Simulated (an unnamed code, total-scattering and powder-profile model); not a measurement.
## The PDF of ZnGaGeH

Cell: a = 3.9638 Å, b = 3.9638 Å, c = 5.2023 Å, α = 90.00°, β = 90.00°, γ = 120.00°. All sites:

| atom | x | y | z |
| --- | --- | --- | --- |
| Ge | 2/3 | 1/3 | 0.3452 |
| Ga | 0 | 0 | 0.5687 |
| Zn | 1/3 | 2/3 | 0.1083 |
| H | 0 | 0 | 0.8809 |

The structure is made up (other elements in a known structure type) and was relaxed with DFT (PBE) in that symmetry; it need not be stable.

Simulated PDF in the usual small-box form: Gaussian pair peaks weighted by bi bj/⟨b⟩² (atomic numbers for X-rays), the baseline −4πρ₀r, resolution damping and a Fourier cut at Qmax. Settings: X-ray weights (bi = Z) (H as D), Uiso Ge 0.0085, Ga 0.0067, Zn 0.0077, H 0.0147 Å², Qmax 27 Å⁻¹, Qdamp 0.045 Å⁻¹, Qbroad 0.017 Å⁻¹, δ₂ 2 Å², r up to 20.0 Å.

Predict G(r) up to 20 Å.

| maximum (Å) | G (Å⁻²) | heaviest pairs near it |
| --- | --- | --- |
| 2.58 | 5.9 | Ge–Ga 2.567 Å, 3 per Ge on average; Ge–Zn 2.599 Å, 3 per Ge on average |
| 3.32 | 0.6 | Ga–Zn 3.313 Å, 3 per Ga on average |
| 3.96 | 4.0 | Ge–Ge 3.964 Å, 6 per Ge on average; Ga–Ga 3.964 Å, 6 per Ga on average; Zn–Zn 3.964 Å, 6 per Zn on average |

Weights bi bj/⟨b⟩² an atom pair: Ge–Ge 1.85, Ge–Ga 1.80, Ge–Zn 1.74, Ge–H 0.06, Ga–Ga 1.74, Ga–Zn 1.68, Ga–H 0.06, Zn–Zn 1.63, Zn–H 0.05, H–H 0.00.

Further pairs under 3.3 Å, not among the heaviest above: Ga–H 1.624 Å, 1 per Ga; Zn–H 2.576 Å, 3 per Zn.

Maxima of clear prominence from the shortest distance on, r in Å (G in Å⁻²): 2.58 (5.9), 3.32 (0.6), 3.96 (4.0), 4.67 (3.3), 5.22 (0.3), 6.15 (3.6), 6.57 (7.6), 7.25 (-0.4), 7.91 (0.7), 8.66 (4.9), 9.48 (2.5), 10.42 (3.6), 11.12 (1.4), 11.75 (5.4), 12.43 (2.4), 13.01 (5.5), 13.67 (-1.9), 14.25 (2.2), 14.72 (3.1), 15.22 (5.4), 15.75 (-0.7), 16.14 (0.3), 16.65 (1.8), 17.22 (1.2), 17.65 (2.0), 18.05 (2.4), 18.88 (7.3).

Cost of the run (unnamed code, cell relaxation, PBE, ZnGaGeH, 4 atoms, k-mesh 8×8×6, cutoff 420 eV): 42 s of wall time on 4 threads of Arm Neoverse V1, shared host.

[A formula made up here can match a known compound.]
